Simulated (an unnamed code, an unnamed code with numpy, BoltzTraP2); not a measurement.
# Carriers in LiTlCl2 (invented, alpha-NaFeO2 type), part 3 of 3

Aim: where do the bands of LiTlCl2 (invented, alpha-NaFeO2 type) have their extrema, how heavy are electrons and holes, and what Seebeck coefficient follows?

unnamed code; DFT PBEsol, scalar-relativistic, plane waves, PAW.

So far. Step 9 (Effective masses): The refined gap is 2.034 eV, 139 meV under the value on the ground-state mesh, which misses an extremum. Spin–orbit coupling is left out, and with these heavy atoms it can move the edges and change the masses. Step 10 (Boltzmann transport at constant relaxation time): The thermal density-of-states mass of electrons, 0.95 mₑ, agrees with 0.94 mₑ from the curvature and the valley count.

## Step 11: The same bands in BoltzTraP2 (continued)

Resolved: 1.6 or more steps of the interpolation mesh to the thermal or Fermi wavevector, and some 400 points in the thermal shell; interpolated between the rows of .condtens and .halltens to the stated doping; y agrees with x. Transport, by row:

| T (K) | doping (cm^-3, + holes) | mu - E_VBM (eV) | S x (uV/K) | S z (uV/K) | sigma/tau x (1/(Ω m s)) | sigma/tau z (1/(Ω m s)) | kappa_e/tau x (W/(m K s)) | kappa_e/tau z (W/(m K s)) | R_H xyz, B along z (cm³/C) | resolved by the mesh |
| --- | --- | --- | --- | --- | --- | --- | --- | --- | --- | --- |
| 300 | -1.00e21 | 2.376 | -32.6 | -26.5 | 5.51e19 | 4.59e19 | 4.03e14 | 3.27e14 | -0.00558 | yes |
| 300 | -3.00e20 | 2.194 | -66.8 | -61.9 | 1.79e19 | 1.68e19 | 1.23e14 | 1.15e14 | -0.0191 | yes |
| 300 | -1.00e20 | 2.107 | -120 | -116.3 | 6.15e18 | 6.15e18 | 3.91e13 | 3.70e13 | -0.058 | yes |
| 300 | -3.00e19 | 2.052 | -204.5 | -202.4 | 1.89e18 | 1.89e18 | 1.10e13 | 1.08e13 | -0.192 | yes |
| 300 | -1.00e19 | 2.016 | -293.4 | -289.4 | 6.32e17 | 6.39e17 | 3.54e12 | 3.58e12 | -0.579 | yes |
| 300 | -1.00e18 | 1.953 | -489.2 | -484 | 6.30e16 | 6.44e16 | 3.48e11 | 3.55e11 | -5.82 | yes |
| 300 | 1.00e18 | 0.0843 | 500.3 | 489.2 | 1.51e16 | 8.72e16 | 8.81e10 | 4.50e11 | 6.24 | yes |
| 300 | 1.00e19 | 0.0217 | 305.2 | 293.5 | 1.50e17 | 8.65e17 | 8.92e11 | 4.54e12 | 0.626 | yes |
| 300 | 3.00e19 | -0.0135 | 217 | 204.4 | 4.51e17 | 2.55e18 | 2.74e12 | 1.39e13 | 0.21 | yes |
| 300 | 1.00e20 | -0.0666 | 132.3 | 117.9 | 1.51e18 | 8.04e18 | 9.75e12 | 4.75e13 | 0.0634 | yes |
| 300 | 3.00e20 | -0.1486 | 74.1 | 59.2 | 4.62e18 | 2.11e19 | 3.16e13 | 1.38e14 | 0.0212 | yes |
| 300 | 1.00e21 | -0.3127 | 43.6 | 26 | 1.53e19 | 4.92e19 | 1.17e14 | 3.62e14 | 0.00651 | yes |
| 600 | -1.00e21 | 2.367 | -65 | -51.9 | 5.48e19 | 4.45e19 | 7.64e14 | 5.76e14 | -0.00554 | yes |
| 600 | -3.00e20 | 2.179 | -122 | -112.5 | 1.76e19 | 1.62e19 | 2.24e14 | 1.92e14 | -0.019 | yes |
| 600 | -1.00e20 | 2.078 | -196.6 | -188.1 | 6.02e18 | 5.75e18 | 7.18e13 | 6.35e13 | -0.0575 | yes |
| 600 | -3.00e19 | 1.999 | -292 | -284.2 | 1.83e18 | 1.77e18 | 2.10e13 | 1.88e13 | -0.192 | yes |
| 600 | -1.00e19 | 1.937 | -384.2 | -376.5 | 6.11e17 | 5.95e17 | 6.93e12 | 6.22e12 | -0.576 | yes |
| 600 | -1.00e18 | 1.815 | -581.4 | -573.8 | 6.12e16 | 5.97e16 | 6.88e11 | 6.20e11 | -5.77 | yes |
| 600 | 1.00e18 | 0.2248 | 600.6 | 575.3 | 1.52e16 | 7.64e16 | 1.93e11 | 7.55e11 | 6.34 | yes |
| 600 | 1.00e19 | 0.1037 | 403.5 | 377.9 | 1.52e17 | 7.59e17 | 1.95e12 | 7.59e12 | 0.634 | yes |
| 600 | 3.00e19 | 0.0424 | 311.3 | 285.4 | 4.56e17 | 2.25e18 | 5.93e12 | 2.29e13 | 0.212 | yes |
| 600 | 1.00e20 | -0.035 | 215.9 | 188.7 | 1.52e18 | 7.19e18 | 2.05e13 | 7.70e13 | 0.0637 | yes |
| 600 | 3.00e20 | -0.1309 | 142.4 | 112.7 | 4.59e18 | 1.93e19 | 6.74e13 | 2.32e14 | 0.0214 | yes |
| 600 | 1.00e21 | -0.2906 | 101 | 66.4 | 1.51e19 | 4.70e19 | 2.57e14 | 7.35e14 | 0.00643 | yes |
| 900 | -1.00e21 | 2.352 | -95.8 | -73.8 | 5.38e19 | 4.20e19 | 1.08e15 | 7.06e14 | -0.00551 | yes |
| 900 | -3.00e20 | 2.153 | -165.9 | -150.3 | 1.72e19 | 1.52e19 | 3.17e14 | 2.39e14 | -0.0188 | yes |
| 900 | -1.00e20 | 2.032 | -248.1 | -234.2 | 5.86e18 | 5.35e18 | 1.03e14 | 8.08e13 | -0.057 | yes |
| 900 | -3.00e19 | 1.925 | -347.1 | -333.7 | 1.77e18 | 1.64e18 | 3.06e13 | 2.42e13 | -0.19 | yes |
| 900 | -1.00e19 | 1.836 | -440.3 | -427.1 | 5.92e17 | 5.50e17 | 1.02e13 | 8.07e12 | -0.572 | yes |
| 900 | -1.00e18 | 1.656 | -638 | -625 | 5.93e16 | 5.52e16 | 1.01e12 | 8.06e11 | -5.72 | yes |
| 900 | 1.00e18 | 0.3911 | 675.5 | 635.1 | 1.51e16 | 6.51e16 | 3.39e11 | 1.07e12 | 6.35 | yes |
| 900 | 1.00e19 | 0.2111 | 477.9 | 437.4 | 1.51e17 | 6.48e17 | 3.40e12 | 1.07e13 | 0.636 | yes |
| 900 | 3.00e19 | 0.1228 | 385.1 | 344.2 | 4.52e17 | 1.92e18 | 1.03e13 | 3.22e13 | 0.212 | yes |
| 900 | 1.00e20 | 0.0189 | 287.4 | 245.9 | 1.51e18 | 6.19e18 | 3.47e13 | 1.08e14 | 0.0636 | yes |
| 900 | 3.00e20 | -0.0935 | 209.2 | 166.3 | 4.50e18 | 1.69e19 | 1.07e14 | 3.24e14 | 0.0212 | yes |
| 900 | 1.00e21 | -0.2536 | 150.8 | 110.8 | 1.46e19 | 4.35e19 | 3.38e14 | 9.86e14 | 0.00629 | yes |

Where its mesh resolves the carriers it lies within 2 µV/K of the own sums, in the mean over directions.

## Step 12: Transport again, with the gap or the interpolation changed

Another number of star functions tests whether the interpolation has settled.

This step: DFT PBEsol, scalar-relativistic, plane waves, PAW (unnamed code with numpy post-processing).

Numbers from this step:

| Quantity | Value |
| --- | --- |
| electron density-of-states mass at 300 K | 0.954 m_e, all valleys; rough where light |

Mean of the diagonal. Seebeck coefficient against n-type doping:

| n-type doping (cm^-3) | 300 K (μV/K) | 600 K (μV/K) | 900 K (μV/K) |
| --- | --- | --- | --- |
| 1.0e17 | -685 | -778 | -832 |
| 1.0e18 | -487 | -579 | -634 |
| 3.0e18 | -393 | -485 | -539 |
| 1.0e19 | -292 | -382 | -436 |
| 3.0e19 | -204 | -290 | -343 |
| 1.0e20 | -120 | -194 | -244 |
| 3.0e20 | -64.6 | -119 | -161 |
| 1.0e21 | -30.7 | -60.7 | -88.5 |

Mean of the diagonal. Seebeck coefficient against p-type doping:

| p-type doping (cm^-3) | 300 K (μV/K) | 600 K (μV/K) | 900 K (μV/K) |
| --- | --- | --- | --- |
| 1.0e17 | 696 | 791 | 860 |
| 1.0e18 | 498 | 592 | 662 |
| 3.0e18 | 404 | 498 | 568 |
| 1.0e19 | 302 | 395 | 464 |
| 3.0e19 | 213 | 303 | 372 |
| 1.0e20 | 127 | 207 | 274 |
| 3.0e20 | 69.5 | 133 | 195 |
| 1.0e21 | 37.4 | 89.3 | 138 |

Settings: bands on 18×18×18 points, 7668 star functions (12 a point), sums on 120×120×120; no shift of the gap.

For p-type 1e18 cm⁻³ at 900 K the Seebeck coefficient goes from 662 to 662 µV/K.

## Step 13: A request that does not fit, k-mesh 10×10×10

In this try the input is made faulty on purpose, to show what that does.

An input tried on the way.

This step: DFT PBEsol, scalar-relativistic, plane waves, PAW (unnamed code).

input.yaml

```yaml
crystal:
  lattice:
    - [1.9318301906, 1.1153426806, 7.0892986325]
    - [-1.9318301906, 1.1153426806, 7.0892986325]
    - [0.0, -2.2306853611, 7.0892986325]
  atoms:
    - { symbol: Li, position: [1.0, 0.0, 0.0] }
    - { symbol: Tl, position: [0.5, 0.5, 0.5] }
    - { symbol: Cl, position: [0.2691235704, 0.2691235704, 0.2691235704] }
    - { symbol: Cl, position: [0.7308764296, 0.7308764296, 0.7308764296] }
kpoints:
  mp_grid: { grid: [10, 10, 10] }
hamiltonian:
  xc: pbesol
scf:
  occupations: { method: fixed }
output:
  forces: true
  stress: true
  eigenvalues: true
  boltztrap: { nscf_kmesh: [0, 12, 12] }
```

Run with:

```console
dft run input.yaml --threads 2 --pin off --max-ram 5120MiB --backend cpu --events-out ev --progress --plain --runs-dir out
```

It took 0.02 s on 2 threads of Intel Xeon Platinum 8375C at 2.90GHz (Ice Lake), shared host; peak memory 0.03 GiB.

The program refused the input before any cycle.

The program's message: “Error: YAML parse error: error: line 21 column 29: invalid value: integer `0`, expected a nonzero u8
  --> <input>:21:29
   |
19 |   stress: true
20 |   eigenvalues: true
21 |   boltztrap: { nscf_kmes …”

The fault put into the input: a mesh division of zero.

## Step 14: A request that does not fit, k-mesh 10×10×10 (run 2)

input.yaml, as its differences from that of step 13:

```diff
@@ -20,2 +20,2 @@
   eigenvalues: true
-  boltztrap: { nscf_kmesh: [0, 12, 12] }
+  boltztrap: { nscf_kmesh: { kspacing: 0.1 } }
```

Elapsed: 0.02 s, on 2 threads; peak memory 0.031 GiB.

The program refused the input before any cycle.

The program's message: “Error: YAML parse error: error: line 21 column 28: expected sequence start
  --> <input>:21:28
   |
19 |   stress: true
20 |   eigenvalues: true
21 |   boltztrap: { nscf_kmesh: { kspacing: 0.1 } } …”

The fault put into the input: a spacing typed where the band mesh wants three integers.

## Step 15: What came out

```
gap                                                      : 2.034 eV, indirect
valence-band maximum                                     : T
conduction-band minimum                                  : F
electron masses (mₑ)                                     : 0.291, 0.556, 0.571
electron valleys                                         : 3
hole masses (mₑ)                                         : 0.281, 1.95, 1.95
Seebeck coefficient at 300 K, n-type 1e19 cm⁻³ (x, y, z) : -293, -293, -290 µV/K
Seebeck coefficient at 300 K, p-type 1e19 cm⁻³ (x, y, z) : 306, 306, 293 µV/K
```

What this shows: LiTlCl2 (invented, alpha-NaFeO2 type) has an indirect gap of 2.03 eV at this level, from T to F, with conductivity masses of 0.43 mₑ (from the curvature) for electrons and 0.65 mₑ for holes. The conduction valley is anisotropic: its heaviest mass is 2.0 times its lightest. At 1e20 cm⁻³ and 300 K the power factor over τ is larger for electrons, by a factor of 1.6; equal relaxation times are assumed, which favours heavy bands. BoltzTraP2 and the finer own interpolation differ by 0 µV/K in the median over 36 shared points, 1 at most. Between 1e17 and 1e18 cm⁻³ the Seebeck coefficient of holes falls by 198 µV/K, the (k/e) ln 10 = 198 µV/K a decade of a non-degenerate gas. The Lorenz number goes from 1.77 there (1.86 for one parabolic band at constant τ) to 2.49 at 1e21 cm⁻³, near the degenerate limit of 2.44, in 1e-8 V²/K². Semilocal functionals usually give gaps that are too small, and light masses that are too light along with them. Spin–orbit coupling is left out, which can shift and split bands of the heavier elements. The structure was built on a prototype and is not known to exist; its stability against other structures was not tested.

[Launcher and loader lines and one remark on files are left out of these logs.]

[Logs are printed without paths, hosts, clocks, repeated set-up lines and the standing remarks that a program may print on its own settings, such as how far it seeks lower states.]

[Hosts, paths, dates, database ids (printed as entryN), source tags and the programs' standing remarks are cut or masked in the printed files.]
